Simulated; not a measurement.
**Band gap of HfS2/HfS2 (1T multilayer) from density functionals to GW**

Wanted: a ladder of band gaps for HfS2/HfS2 (1T multilayer), cheapest first.

Method: density functionals, hybrids and G0W0, plane waves, PAW.

This is a report of a sequence of runs, with most program output left out.

## Step 1: The starting structure

The cell holds 6 atoms: 2 Hf and 4 S. Cell: a = 3.617 Å, b = 3.617 Å, c = 40.600 Å, α = 90.0°, β = 90.0°, γ = 120.0°. Regions: layer 1 (HfS2), 3 atoms (1 Hf and 2 S); layer 2 (HfS2), 3 atoms (1 Hf and 2 S). Vacuum lies along c.

The structure was relaxed with PBE-D3(BJ). At the settings of the band run the largest force is still 0.09 eV/Å. The runs that relaxed it are not among those shown. Spin-orbit coupling is left out unless a step names it. The Coulomb interaction is cut off across the vacuum.

## Step 2: PBE on the 6×6×1 mesh

Levels along a band path, at the cheap level, show where the edges lie and whether the meshes to come will hold them.

This step: DFT, PBE, plane waves, PAW; PAW set soft_1.

Input file input.yaml:

```yaml
crystal:
  lattice:
    - [3.616616676, 0.0, 0.0]
    - [-1.808308338, 3.1320819172, 0.0]
    - [0.0, 0.0, 40.6]
  atoms:
    - { symbol: Hf, position: [0.0, 0.0, 0.4287755738] }
    - { symbol: S, position: [0.3333333333, 0.6666666667, 0.4645419656] }
    - { symbol: S, position: [0.6666666667, 0.3333333333, 0.3929381299] }
    - { symbol: Hf, position: [0.0, 0.0, 0.5712244262] }
    - { symbol: S, position: [0.3333333333, 0.6666666667, 0.6070618701] }
    - { symbol: S, position: [0.6666666667, 0.3333333333, 0.5354580344] }
  periodic: [true, true, false]
kpoints:
  mp_grid: { grid: [6, 6, 1] }
  band_path:
    path:
      - [0, 0, 0]
      - [0.5, 0, 0]
      - [0.3333333333333, 0.3333333333333, 0]
      - [0, 0, 0]
    npoints: 10
hamiltonian:
  xc: pbe
  pseudopotentials: { kind: paw, paw: { folder: soft_1 } }
scf:
  occupations: { method: fermi_dirac, width: 0.02 }
  n_extra_bands: 6
output:
  eigenvalues: true
  forces: true
  stress: true
  write_density: true
  write_potential: true
  elf: true
  volumetric_format: npy
```

On the command line:

```
$ dft run input.yaml --threads 3 --pin off --max-ram 92160MiB --backend cuda --events-out ev --progress --plain --runs-dir out --devices 1 --max-vram 13GiB
```

It took 6.2 s on 1 × NVIDIA H100 80GB HBM3 (shared by 6 runs) with 3 threads of AMD EPYC 7R13 (Zen 3), shared host; peak memory 1.1 GiB.

Numbers from this step:

```yaml
filled_bands: 38
gap: 1.139 eV
valence_top_at: Γ
conduction_bottom_at: M
least_direct_gap: 2.001 eV
cell_height: 40.60 Å
thickness_between_outer_atoms: 8.693 Å
ionisation_potential_top_face: 6.321 eV
electron_affinity_top_face: 5.181 eV
```

The gap is indirect, with the least direct gap 0.86 eV higher.

## Step 3: PBE+SOC on the 6×6×1 mesh

The many-body steps leave out spin-orbit coupling, so its effect is taken from a two-component run, with twice the bands.

This step: DFT, PBE with spin-orbit coupling, plane waves, PAW; PAW set soft_1.

input.yaml, the sections that differ from step 2:

```yaml
kpoints:
  mp_grid: { grid: [6, 6, 1] }
  band_path:
    path:
      - [0.0, 0.0, 0.0]
      - [0.5, 0.0, 0.0]
      - [0.3333333333, 0.3333333333, 0.0]
      - [0.25, 0.0, 0.0]
    npoints: 1
hamiltonian:
  xc: pbe
  pseudopotentials: { kind: paw_fr, paw: { folder: soft_1 } }
scf:
  occupations: { method: fermi_dirac, width: 0.02 }
  n_extra_bands: 12
magnetization:
  noncollinear: true
  spin_orbit: true
# crystal, output: as in step 2
```

Wall time 12 s (1 × NVIDIA H100 80GB HBM3 (shared by 6 runs) with 3 threads); peak memory 1.4 GiB.

This step gave:

* gap: 1.077 eV
* valence top at: Γ
* conduction bottom at: M
* least direct gap: 1.927 eV
* cell height: 40.60 Å
* thickness between outer atoms: 8.693 Å
* ionisation potential (top face): 6.252 eV
* electron affinity (top face): 5.175 eV

The gap stands −0.06 eV against PBE.

## Step 4: HSE06 on the 6×6×1 mesh

The screened hybrid is the usual rung above semilocal functionals: a quarter of exact exchange, cut off beyond a few ångström.

This step: DFT, HSE06, plane waves, PAW; PAW set soft_1.

input.yaml, the sections that differ from step 3:

```yaml
hamiltonian:
  xc: hse06
  pseudopotentials: { kind: paw, paw: { folder: soft_1 } }
scf:
  occupations: { method: fixed }
  n_extra_bands: 6
output:
  eigenvalues: true
# crystal, kpoints: as in step 3
# magnetization: removed
```

Elapsed: 33 s, on 1 × NVIDIA H100 80GB HBM3 (shared by 6 runs) with 3 threads; peak memory 1.8 GiB; 41 s of CPU time.

Numbers from this step:

- gap: 1.972 eV
- valence top at: Γ
- conduction bottom at: M
- least direct gap: 2.931 eV
- ionisation potential (top face): 6.966 eV
- electron affinity (top face): 4.994 eV

The gap stands +0.83 eV against PBE.

## Step 5: G0W0@PBE, 6×6×1 mesh, 611 empty bands, screening to 70 eV, PAW set soft_1 files

G0W0 replaces the xc potential by the self-energy, built once from these orbitals. Only a window of levels is corrected, while the sums run over the empty bands that the input names. This step takes PAW set soft_1 files.

This step: G0W0 on PBE, plane waves, PAW; PAW set soft_1.

input.yaml, as its differences from that of step 4:

```diff
@@ -15,11 +15,4 @@
   mp_grid: { grid: [6, 6, 1] }
-  band_path:
-    path:
-      - [0.0, 0.0, 0.0]
-      - [0.5, 0.0, 0.0]
-      - [0.3333333333, 0.3333333333, 0.0]
-      - [0.25, 0.0, 0.0]
-    npoints: 1
 hamiltonian:
-  xc: hse06
+  xc: pbe
   pseudopotentials: { kind: paw, paw: { folder: soft_1 } }
@@ -27,4 +20,8 @@
   occupations: { method: fixed }
-  n_extra_bands: 6
-output:
-  eigenvalues: true
+  convergence: { dr2_threshold: 1.0e-10 }
+gw:
+  n_empty_bands: 611
+  ecut_chi: 70.0
+  qp_bands: [v2, c2]
+  qp_kpoints: band_edges
+  screening: { model: contour_deformation }
```

The job ended after 36 s (1 × NVIDIA H100 80GB HBM3 (shared by 6 runs) with 3 threads; peak memory 2.4 GiB).

This step gave:

```yaml
bands_summed: 649
plane_waves_in_the_screening_matrix: 661
g0w0_gap_on_the_mesh: 2.094 eV
k_of_the_valence_top: 0, 0, 0
k_of_the_conduction_bottom: 0, -0.5, 0
starting_gap_on_the_mesh: 1.139 eV
least_direct_g0w0_gap_on_the_computed_points: 3.081 eV
```

The gap on the mesh goes from 1.14 eV to 2.09 eV, a correction of +0.95 eV. Between the two edge states, bare exchange in place of the xc potential would open the gap by 6.56 eV, and correlation takes back 5.60 eV.

## Step 6: The ladder

Times are wall times on 1 × NVIDIA H100 80GB HBM3 (shared by 6 runs) with 3 threads of AMD EPYC 7R13 (Zen 3), shared host, good to a factor of about two. G0W0 rows are gaps on the mesh, lowered by the amount that the mesh misses the start's edges, a rough step that assumes the same correction there, and left as they are where G0W0 moved an edge. Each GW time includes its own self-consistent start, and the row with a band path holds that path's cost.

| level | mesh | empty bands, cutoff | gap (eV) | least direct gap (eV) | time |
| --- | --- | --- | --- | --- | --- |
| PBE | 6×6×1 | - | 1.14 | 2.00 | 6.2 s |
| PBE+SOC | 6×6×1 | - | 1.08 | 1.93 | 12 s |
| HSE06 | 6×6×1 | - | 1.97 | 2.93 | 33 s |
| G0W0@PBE | 6×6×1 | 611, 70 eV | 2.09 | - | 36 s |

## Step 7: Outcome

| Quantity | Value |
| --- | --- |
| PBE | 1.14 eV |
| PBE+SOC | 1.08 eV |
| HSE06 | 1.97 eV |
| G0W0@PBE | 2.09 eV (649 bands) |
| how G0W0 is read | gap on the mesh, lowered by the amount that the mesh misses the start's edges, a rough step that assumes the same correction there |
| known limits | not at the basis limit; coarse mesh for a sheet; no spin-orbit coupling |

The lowest rung within 0.25 eV of G0W0@PBE is HSE06 (1.97 eV). Of the functionals, HSE06 lies nearest G0W0@PBE (−0.12 eV). Spin-orbit coupling changes the PBE gap by −0.06 eV; only rows marked SOC hold it. Bands and cutoff are finite, so the gap is not at the basis limit. The miss can reach some tenths of an eV and take either sign; the mesh is an error of its own. The mesh in the plane is coarse for a sheet; gap and any exciton binding can still move on denser ones.

[Paths, hosts, dates, memory and timing lines, banners, echoed tables and standing remarks are left out of the program output.]

[Logs are printed without paths, hosts, clocks, repeated set-up lines and the standing remarks that a program may print on its own settings, such as how far it seeks lower states.]

[Runs of the session that timed out or met a known fault of the program may be left out.]

[Cells called generated may have been cut or substituted from an entry of the Crystallography Open Database or the Materials Project.]

[Hosts, paths, dates, database ids (printed as entryN), source tags and the programs' standing remarks are cut or masked in the printed files.]
